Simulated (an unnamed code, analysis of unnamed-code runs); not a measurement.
# Migration in VPO5 (Cc): V_O hop (2.7 Å), charge 0

Wanted: path and barrier of a jump of O in VPO5 (Cc) at charge 0. The case: V_O hop (2.7 Å), in a cell of 28 host atoms with 1 O taken out.

Program: the unnamed code. Level of theory: plane-wave PAW DFT, PBEsol; nudged elastic band between two relaxed defect structures. Results are calculated unless marked as measured.

## (1) Set-up

The cell holds 27 atoms: 4 V, 4 P and 19 O. Cell: a = 7.231 Å, b = 7.011 Å, c = 7.268 Å, α = 90.0°, β = 116.4°, γ = 90.0°. It derives from VPO5 (space group Cc). Nearest the centre at fractional (0.225, 0.621, 0.622): O20 at 1.33 Å, V1 at 1.36 Å, O24 at 2.35 Å, O27 at 2.45 Å, P6 at 2.48 Å, P5 at 2.84 Å, O16 at 2.92 Å, O14 at 2.93 Å.

The cell's shortest repeat is 7.0 Å.

## (2) Relaxation of the start point, charge 0

The ends come first: from an unrelaxed start the top is counted from too high an energy, and the barrier comes out too low. Small random displacements break the symmetry of the ideal sites, so that the defect can distort if it gains by it.

q0.start/input.yaml

```yaml
crystal:
  lattice:
    - [7.23135339, 0.0, 0.0231586]
    - [0.0, 7.01126236, 0.0]
    - [-3.25407702, 0.0, 6.49855959]
  atoms:
    - { symbol: V, position: [0.21312115, 0.73240501, 0.46333313] }
    - { symbol: V, position: [0.71312115, 0.23240501, 0.46333313] }
    - { symbol: V, position: [0.21312115, 0.26759499, 0.96333313] }
    - { symbol: V, position: [0.71312115, 0.76759499, 0.96333313] }
    - { symbol: P, position: [0.00339034, 0.87804222, 0.75278919] }
    - { symbol: P, position: [0.50339034, 0.37804222, 0.75278919] }
    - { symbol: P, position: [0.00339034, 0.12195778, 0.25278919] }
    - { symbol: P, position: [0.50339034, 0.62195778, 0.25278919] }
    - { symbol: O, position: [0.16707508, 0.00785609, 0.91924169] }
    - { symbol: O, position: [0.66707508, 0.50785609, 0.91924169] }
    - { symbol: O, position: [0.83512307, 0.99841618, 0.58409146] }
    - { symbol: O, position: [0.33512307, 0.50158382, 0.08409146] }
    - { symbol: O, position: [0.83512307, 0.00158382, 0.08409146] }
    - { symbol: O, position: [0.16707508, 0.99214391, 0.41924169] }
    - { symbol: O, position: [0.66707508, 0.49214391, 0.41924169] }
    - { symbol: O, position: [0.4076997, 0.75104599, 0.35851963] }
    - { symbol: O, position: [0.9076997, 0.25104599, 0.35851963] }
    - { symbol: O, position: [0.11137933, 0.25251068, 0.16203188] }
    - { symbol: O, position: [0.61137933, 0.75251068, 0.16203188] }
    - { symbol: O, position: [0.11137933, 0.74748932, 0.66203188] }
    - { symbol: O, position: [0.61137933, 0.24748932, 0.66203188] }
    - { symbol: O, position: [0.4076997, 0.24895401, 0.85851963] }
    - { symbol: O, position: [0.9076997, 0.74895401, 0.85851963] }
    - { symbol: O, position: [0.01747533, 0.65899674, 0.267993] }
    - { symbol: O, position: [0.51747533, 0.15899674, 0.267993] }
    - { symbol: O, position: [0.01747533, 0.34100326, 0.767993] }
    - { symbol: O, position: [0.51747533, 0.84100326, 0.767993] }
basis:
  ecutwfc: 420
  xc_grid: 2
hamiltonian:
  xc: pbesol
kpoints:
  mp_grid: { grid: [1, 1, 1] }
scf:
  occupations: { method: fixed }
  max_iter: 60
output:
  forces: true
relax:
  f_tol: 0.02
  max_steps: 70
  random_displacement: { amplitude: 0.03, seed: 6192 }
```

Started as:

```bash
$ dft run input.yaml --threads 4 --pin off --max-ram 7536MiB --backend cpu --events-out ev --progress --plain --runs-dir out
```

Numbers of over 12 decimals in the logs are rounded to 6 here.

What it wrote:

```text
[... repeated set-up lines and file paths are left out, and long positions are rounded to six places ...]
The last accepted step is kept in <dir> (removed where the run ends without a failure and the disk answers)
Engine: dft, aarch64-unknown-linux-gnu
Pseudopotentials: kind: paw
Pseudopotential: V, paw, valence charge 13, recommended cutoff 420 eV (normal), V.paw
Pseudopotential: P, paw, valence charge 5, recommended cutoff 420 eV (normal), P.paw
Pseudopotential: O, paw, valence charge 6, recommended cutoff 420 eV (normal), O.paw
Functional definition: PBEsol
  exchange = pbesol_x
  correlation = pbesol_c
Crystal: 27 atoms, lattice volume = 330.011 Å³
Basis set: ecut = 420 eV, 6445 PW (Γ), exchange–correlation on 100×96×100 points (8 copies of the dense FFT grid, shifted against one another)
Bands: 120, of which v1, the nominal top of the filled ones, is band 93 counted from 1 (92 counted from 0)
Symmetry: 1 space group operations
k-points: 1
Non-local potential: V, projectors of the file, l = 0: 3, l = 1: 2, l = 2: 3, l = 3: 1
Non-local potential: P, projectors of the file, l = 0: 2, l = 1: 2, l = 2: 2
Non-local potential: O, projectors of the file, l = 0: 2, l = 1: 2, l = 2: 1
PAW form: soft (Blöchl's): semilocal exchange-correlation on the pseudo side does not see the compensation charge
PAW frozen core: V, regenerated for the run's functional, and the local potential with it (the file was generated under x = pbe(κ = 0.804, μ = 0.219515), c = pbe(β = 0.066725))
PAW frozen core: P, regenerated for the run's functional, and the local potential with it (the file was generated under x = pbe(κ = 0.804, μ = 0.219515), c = pbe(β = 0.066725))
PAW frozen core: O, regenerated for the run's functional, and the local potential with it (the file was generated under x = pbe(κ = 0.804, μ = 0.219515), c = pbe(β = 0.066725))
PAW one-centre angular grid: V, 590 points (default); XC on 64 Gauss nodes
PAW one-centre angular grid: P, 110 points (default); XC on 64 Gauss nodes
PAW one-centre angular grid: O, 110 points (default); XC on 64 Gauss nodes
Initial density: superposition of atomic densities (neutral atoms: chi_scale 0, normalization atom), corrected by the library's trained network
Initial wavefunctions: pseudopotential atomic-orbital guess
Functional: x = pbesol(κ = 0.804, μ = 0.123457), c = pbesol(β = 0.046)
SCF iter   1: F=—  HF=-25168.384723 eV  |F-HF|=—  |Δ(HF+E_count)|=         —  Δρ=1.69e-2  dr2=8.47e-1  ethr=1.77e-3  ⟨swp⟩=5.0  Hψ=429  notcnv=0  defer=25
preconditioner: auto → Resta (q_TF=auto, 2.480 Å⁻¹)  ε∞=5.6  [insulator: Δε(μ)=0.666 eV  Ē_g=11.879 eV  n_scr=74 (ndim 8)  ℏωp=25.4 eV  f_vac=0.129  ε∞_Penn≈5.6]
SCF iter   2: F=—  HF=-25168.256778 eV  |F-HF|=—  |Δ(HF+E_count)|=   1.28e-1  Δρ=1.31e-2  dr2=6.51e-1  ethr=4.55e-4  ⟨swp⟩=2.0  Hψ=189  notcnv=0  defer=25
SCF iter   3: F=—  HF=-25168.210877 eV  |F-HF|=—  |Δ(HF+E_count)|=   4.59e-2  Δρ=8.31e-3  dr2=2.91e-1  ethr=3.50e-4  ⟨swp⟩=3.0  Hψ=161  notcnv=0  defer=21
automatic band count: iteration 3 solves 116 bands in place of 120: the levels show a gap, and the empty bands left out lie too high to hold charge; the band table lists the bands solved (type scf.n_extra_bands for more)
SCF iter   4: F=—  HF=-25168.186817 eV  |F-HF|=—  |Δ(HF+E_count)|=   2.41e-2  Δρ=3.37e-3  dr2=4.60e-2  ethr=1.57e-4  ⟨swp⟩=2.0  Hψ=124  notcnv=0  defer=21
SCF iter   5: F=—  HF=-25168.183106 eV  |F-HF|=—  |Δ(HF+E_count)|=   3.71e-3  Δρ=2.73e-3  dr2=3.70e-2  ethr=2.48e-5  ⟨swp⟩=3.0  Hψ=163  notcnv=0  defer=21
SCF iter   6: F=—  HF=-25168.179780 eV  |F-HF|=—  |Δ(HF+E_count)|=   3.33e-3  Δρ=8.62e-4  dr2=3.60e-3  ethr=1.99e-5  ⟨swp⟩=2.0  Hψ=142  notcnv=0  defer=21
SCF iter   7: F=—  HF=-25168.179513 eV  |F-HF|=—  |Δ(HF+E_count)|=   2.67e-4  Δρ=5.09e-4  dr2=1.04e-3  ethr=1.94e-6  ⟨swp⟩=2.0  Hψ=125  notcnv=0  defer=21
SCF iter   8: F=—  HF=-25168.179533 eV  |F-HF|=—  |Δ(HF+E_count)|=   2.07e-5  Δρ=2.54e-4  dr2=2.31e-4  ethr=5.62e-7  ⟨swp⟩=3.0  Hψ=151  notcnv=0  defer=21
SCF iter   9: F=—  HF=-25168.179601 eV  |F-HF|=—  |Δ(HF+E_count)|=   6.82e-5  Δρ=1.26e-4  dr2=6.73e-5  ethr=1.24e-7  ⟨swp⟩=2.0  Hψ=156  notcnv=0  defer=21
SCF iter  10: F=—  HF=-25168.179618 eV  |F-HF|=—  |Δ(HF+E_count)|=   1.64e-5  Δρ=8.34e-5  dr2=2.72e-5  ethr=3.62e-8  ⟨swp⟩=3.0  Hψ=160  notcnv=0  defer=21
SCF iter  11: F=-25168.179624 eV  HF=-25168.179623 eV  |F-HF|=1.84e-6  |Δ(HF+E_count)|=   4.76e-6  Δρ=4.21e-5  dr2=7.13e-6  ethr=5.38e-9  ⟨swp⟩=3.0  Hψ=380  notcnv=0
SCF 1 converged in 11 iterations: F = -25168.179624 eV  dr2 = 7.13e-6
  greatest PAW one-centre occupation: 1.000 electrons in one spin orbital (limit 2), on the V atom at site 1 (counted from 0), in its partial waves of l = 0
relax step   1: F+E_penalty+E_count = -25168.17962442 eV  Δ(F+E_penalty+E_count) = +0.000e0 eV  max|allowed force component| = 2.408e0 eV/Å  Δτ_max = 0.0000 Å  (11 SCF iters, dr2 threshold 1.00e-5 eV, accepted)
[... the SCF cycles and remarks between the steps are left out from here to the last step ...]
relax step   2: F+E_penalty+E_count = -25168.75244673 eV  Δ(F+E_penalty+E_count) = -5.728e-1 eV  max|allowed force component| = 1.651e0 eV/Å  Δτ_max = 0.1293 Å  (9 SCF iters, dr2 threshold 1.00e-4 eV, accepted)
relax step   3: F+E_penalty+E_count = -25169.16049521 eV  Δ(F+E_penalty+E_count) = -4.080e-1 eV  max|allowed force component| = 4.216e-1 eV/Å  Δτ_max = 0.1948 Å  (9 SCF iters, dr2 threshold 1.00e-4 eV, accepted)
relax step   4: F+E_penalty+E_count = -25169.20813963 eV  Δ(F+E_penalty+E_count) = -4.764e-2 eV  max|allowed force component| = 3.679e-1 eV/Å  Δτ_max = 0.0690 Å  (8 SCF iters, dr2 threshold 1.16e-5 eV, accepted)
relax step   5: F+E_penalty+E_count = -25169.16841616 eV  Δ(F+E_penalty+E_count) = +3.972e-2 eV  max|allowed force component| = 9.231e-1 eV/Å  Δτ_max = 0.2000 Å  (10 SCF iters, dr2 threshold 8.83e-6 eV, rejected (line search))
relax step   6: F+E_penalty+E_count = -25169.24391547 eV  Δ(F+E_penalty+E_count) = -3.578e-2 eV  max|allowed force component| = 1.446e-1 eV/Å  Δτ_max = 0.0976 Å  (14 SCF iters, accepted)
relax step   7: F+E_penalty+E_count = -25169.24743187 eV  Δ(F+E_penalty+E_count) = -3.516e-3 eV  max|allowed force component| = 7.645e-2 eV/Å  Δτ_max = 0.0189 Å  (7 SCF iters, dr2 threshold 3.23e-6 eV, accepted)
relax step   8: F+E_penalty+E_count = -25169.24964151 eV  Δ(F+E_penalty+E_count) = -2.210e-3 eV  max|allowed force component| = 5.115e-2 eV/Å  Δτ_max = 0.0149 Å  (7 SCF iters, dr2 threshold 9.03e-7 eV, accepted)
relax step   9: F+E_penalty+E_count = -25169.24770761 eV  Δ(F+E_penalty+E_count) = +1.934e-3 eV  max|allowed force component| = 1.186e-1 eV/Å  Δτ_max = 0.0349 Å  (9 SCF iters, dr2 threshold 7.31e-7 eV, rejected (line search))
relax step  10: F+E_penalty+E_count = -25169.25094036 eV  Δ(F+E_penalty+E_count) = -1.299e-3 eV  max|allowed force component| = 2.668e-2 eV/Å  Δτ_max = 0.0175 Å  (11 SCF iters, accepted)
SCF iter   1: F=—  HF=-25169.252441 eV  |F-HF|=—  |Δ(HF+E_count)|=         —  Δρ=1.49e-3  dr2=3.05e-3  ethr=2.00e-5  ⟨swp⟩=3.0  Hψ=215  notcnv=0  defer=21
automatic band count: iteration 1 solves 116 bands in place of 120: the levels show a gap, and the empty bands left out lie too high to hold charge; the band table lists the bands solved (type scf.n_extra_bands for more)
SCF iter   2: F=—  HF=-25169.252041 eV  |F-HF|=—  |Δ(HF+E_count)|=   4.00e-4  Δρ=8.27e-4  dr2=1.05e-3  ethr=1.64e-6  ⟨swp⟩=2.0  Hψ=137  notcnv=0  defer=21
SCF iter   3: F=—  HF=-25169.252204 eV  |F-HF|=—  |Δ(HF+E_count)|=   1.62e-4  Δρ=9.35e-4  dr2=3.54e-3  ethr=5.64e-7  ⟨swp⟩=2.0  Hψ=187  notcnv=0  defer=21  recentre
SCF iter   4: F=—  HF=-25169.251852 eV  |F-HF|=—  |Δ(HF+E_count)|=   3.52e-4  Δρ=1.97e-4  dr2=1.45e-4  ethr=5.64e-7  ⟨swp⟩=2.0  Hψ=187  notcnv=0  defer=21
SCF iter   5: F=—  HF=-25169.251699 eV  |F-HF|=—  |Δ(HF+E_count)|=   1.52e-4  Δρ=6.98e-5  dr2=7.82e-6  ethr=7.82e-8  ⟨swp⟩=2.0  Hψ=138  notcnv=0  defer=21
SCF iter   6: F=—  HF=-25169.251540 eV  |F-HF|=—  |Δ(HF+E_count)|=   1.59e-4  Δρ=6.01e-5  dr2=1.36e-5  ethr=4.21e-9  ⟨swp⟩=3.0  Hψ=196  notcnv=0  defer=21
SCF iter   7: F=—  HF=-25169.251539 eV  |F-HF|=—  |Δ(HF+E_count)|=   7.70e-7  Δρ=2.54e-5  dr2=2.29e-6  ethr=4.21e-9  ⟨swp⟩=2.0  Hψ=186  notcnv=0  defer=21
SCF iter   8: F=—  HF=-25169.251539 eV  |F-HF|=—  |Δ(HF+E_count)|=   1.26e-7  Δρ=6.63e-6  dr2=1.53e-7  ethr=1.23e-9  ⟨swp⟩=2.0  Hψ=160  notcnv=0  defer=21
SCF iter   9: F=-25169.251539 eV  HF=-25169.251539 eV  |F-HF|=6.62e-9  |Δ(HF+E_count)|=   8.59e-8  Δρ=3.46e-6  dr2=4.62e-8  ethr=5.38e-11  ⟨swp⟩=5.0  Hψ=370  notcnv=0
SCF 11 converged in 9 iterations: F = -25169.251539 eV  dr2 = 4.62e-8
relax step  11: F+E_penalty+E_count = -25169.25153913 eV  Δ(F+E_penalty+E_count) = -5.988e-4 eV  max|allowed force component| = 1.668e-2 eV/Å  Δτ_max = 0.0221 Å  (9 SCF iters, accepted)
SCF converged after 9 iterations
Free energy (F): -25169.251539 eV
Harris-Foulkes:  -25169.251539 eV  (|F-HF|=6.62e-9)
Internal energy: -25169.251539 eV  (E = F + TS)
E sigma→0 (E₀):  -25169.251539 eV
Fermi energy:    4.658072 eV
--- Per-component energies (eV) ---
  E_band       = -1732.920004
  E_kinetic    = 4982.717982
  E_local      = -15457.039300  (includes V_loc(G=0)·N_el)
  E_nonlocal   = 842.660608
  E_hartree    = 6026.853932
  E_xc         = -2144.173018
  E_vxc        = -2675.013952  (∫ρ·V_xc dr)
  E_paw        = -9445.902014  (= ΣΔE_a)
  E_vpaw       = -1480.002256  (= ΣTr[D̂ρ^β])
  E_aug_tail   = 0.047498  (compensation charges beyond the density's cutoff)
  E_ewald      = -9975.870798
  E_core_change = 1.453571  (= ΣΔE_core)
  E_smearing   = -0.000000  (= −TS)
  E_closure    = -0.000000  (closes the sum)
  Σ components = -25169.251539   (vs F -25169.251539, Δ=0.00e0)
--- Forces (eV/Å), atoms counted from 1 ---
  atom   1  V      0.00185467    -0.00983808    -0.00603016
  atom   2  V     -0.00120552     0.00403153    -0.00387159
  atom   3  V      0.00495114     0.00501365     0.00247257
  atom   4  V      0.00195533     0.00125844     0.01067885
  atom   5  P     -0.00288948    -0.00052370    -0.00447663
  atom   6  P     -0.00771229     0.00334910    -0.00037933
  atom   7  P      0.00326889    -0.00242090     0.00352248
  atom   8  P      0.00671910    -0.00186662    -0.00725424
  atom   9  O     -0.00011151     0.00072796    -0.00049491
  atom  10  O      0.00209338    -0.00110740    -0.00331083
  atom  11  O     -0.00072521     0.00424791    -0.00319493
  atom  12  O     -0.00295036    -0.00287767    -0.00141133
  atom  13  O     -0.00344390    -0.00070035     0.00136353
  atom  14  O      0.00067040    -0.00129227     0.00020271
  atom  15  O     -0.01473508     0.01221370    -0.00040553
  atom  16  O     -0.00200009     0.00117859     0.00249454
  atom  17  O      0.01141934    -0.01668135     0.00235489
  atom  18  O     -0.00097535    -0.00115523    -0.00307702
  atom  19  O     -0.00073277     0.00007666     0.00213045
  atom  20  O      0.00158735    -0.00098875     0.00292043
  atom  21  O      0.00529538     0.00358064    -0.00375653
  atom  22  O     -0.00159362    -0.00409931     0.00159688
  atom  23  O     -0.00059632    -0.00064842    -0.00214697
  atom  24  O     -0.00023636     0.00430319     0.00484872
  atom  25  O     -0.00050183     0.00331638     0.00379567
  atom  26  O      0.00289259     0.00005401    -0.00133129
  atom  27  O     -0.00243626     0.00089123     0.00260912
  max |Σ_I F_I| component: 1.50e-4 eV/Å
--- Relaxed structure (11 steps of the walk, 9 accepted, 0 SCFs on fresh bases) ---
  F+E_penalty+E_count = -25169.25153913 eV   max|allowed force component| = 1.668e-2 eV/Å
  atoms:
    - { symbol: V, position: [0.238187, 0.736719, 0.481666] }
    - { symbol: V, position: [0.707145, 0.223566, 0.460291] }
    - { symbol: V, position: [0.202498, 0.273645, 0.953465] }
    - { symbol: V, position: [0.707640, 0.767338, 0.957768] }
    - { symbol: P, position: [0.009236, 0.876104, 0.761035] }
    - { symbol: P, position: [0.468614, 0.417385, 0.715356] }
    - { symbol: P, position: [0.005549, 0.119456, 0.253779] }
    - { symbol: P, position: [0.514912, 0.614558, 0.254754] }
    - { symbol: O, position: [0.171445, 0.013725, 0.921787] }
    - { symbol: O, position: [0.657827, 0.514787, 0.911122] }
    - { symbol: O, position: [0.833950, 0.995322, 0.597588] }
    - { symbol: O, position: [0.337584, 0.500805, 0.089584] }
    - { symbol: O, position: [0.838154, -0.001728, 0.085462] }
    - { symbol: O, position: [0.167553, 0.981178, 0.414895] }
    - { symbol: O, position: [0.685952, 0.484208, 0.406238] }
    - { symbol: O, position: [0.435233, 0.733698, 0.385045] }
    - { symbol: O, position: [0.918661, 0.241834, 0.371593] }
    - { symbol: O, position: [0.122123, 0.249360, 0.173263] }
    - { symbol: O, position: [0.613033, 0.756145, 0.162744] }
    - { symbol: O, position: [0.122262, 0.746561, 0.674815] }
    - { symbol: O, position: [0.572820, 0.272129, 0.625027] }
    - { symbol: O, position: [0.366288, 0.282131, 0.816824] }
    - { symbol: O, position: [0.917608, 0.746391, 0.871337] }
    - { symbol: O, position: [0.065645, 0.612718, 0.311301] }
    - { symbol: O, position: [0.523104, 0.144962, 0.259064] }
    - { symbol: O, position: [-0.008216, 0.344160, 0.775581] }
    - { symbol: O, position: [0.510383, 0.836180, 0.757622] }
```

Wall time 16 s (4 threads of Arm Neoverse V1, shared host); peak memory 0.44 GiB.

The steps of the relaxation:

| step | energy less that of the first step (eV) | largest force component (eV/Å) |
| --- | --- | --- |
| 1 | 0.0000 | 2.4079 |
| 2 | -0.5728 | 1.6507 |
| 3 | -0.9809 | 0.4216 |
| 4 | -1.0285 | 0.3679 |
| 5 | -0.9888 | 0.9231 |
| 6 | -1.0643 | 0.1446 |
| 7 | -1.0678 | 0.0765 |
| 8 | -1.0700 | 0.0511 |
| 9 | -1.0681 | 0.1186 |
| 10 | -1.0713 | 0.0267 |
| 11 | -1.0719 | 0.0167 |

Relaxation steps 5, 9 were tried and not accepted.

The atoms that moved most (Å, from the sites as typed, ahead of the random displacement, the mean shift of all atoms taken out):

```
atom      dx      dy      dz  length
 O24   0.202  -0.320   0.282   0.472
 O22  -0.169   0.237  -0.272   0.399
  P6  -0.135   0.281  -0.244   0.396
 O21  -0.163   0.177  -0.242   0.341
 O16   0.108  -0.117   0.173   0.235
 O26  -0.215   0.027   0.048   0.222
 O15   0.174  -0.051  -0.084   0.200
  V1   0.117   0.035   0.119   0.171
```

The relaxed structure:

```xyz
27
Lattice="7.2314 0.0000 0.0232 0.0000 7.0113 0.0000 -3.2541 0.0000 6.4986" Properties=species:S:1:pos:R:3 pbc="T T T"
V     0.1550    5.1653    3.1357
V     3.6158    1.5675    3.0076
V    -1.6383    1.9186    6.2008
V     2.0005    5.3800    6.2405
P    -2.4097    6.1426    4.9458
P     1.0609    2.9264    4.6596
P    -0.7857    0.8375    1.6493
P     2.8945    4.3088    1.6675
O    -1.7598    0.0962    5.9943
O     1.7921    3.6093    5.9362
O     4.0860    6.9785    3.9028
O     2.1497    3.5113    0.5900
O     5.7829   -0.0121    0.5748
O    -0.1385    6.8793    2.7001
O     3.6384    3.3949    2.6558
O     1.8944    5.1441    2.5123
O     5.4340    1.6956    2.4361
O     0.3193    1.7483    1.1288
O     3.9035    5.3015    1.0718
O    -1.3118    5.2343    4.3882
O     2.1084    1.9080    4.0750
O    -0.0093    1.9781    5.3167
O     3.8002    5.2331    5.6837
O    -0.5383    4.2959    2.0245
O     2.9397    1.0164    1.6957
O    -2.5832    2.4130    5.0400
O     1.2254    5.8627    4.9353
```

Neighbours of O20 at the end:

| atom | distance (Å) |
| --- | --- |
| P5 | 1.530 |
| V1 | 1.930 |
| O23 | 2.472 |
| O9 | 2.508 |
| O11 | 2.581 |
| O14 | 2.633 |
| O24 | 2.658 |
| O27 | 2.670 |

Read from the output:

- free energy: -25169.2515 eV
- largest move from the ideal geometry of this structure, a common shift of the far atoms taken out: 0.5194 Å

The relaxation gained 1.072 eV and ended with a largest force component of 0.017 eV/Å.

(Continued in part 2 of 5.)

[Logs are printed without paths, hosts, clocks, repeated set-up lines and the standing remarks that a program may print on its own settings, such as how far it seeks lower states.]

[Hosts, paths, dates, database ids (printed as entryN), source tags and the programs' standing remarks are cut or masked in the printed files.]
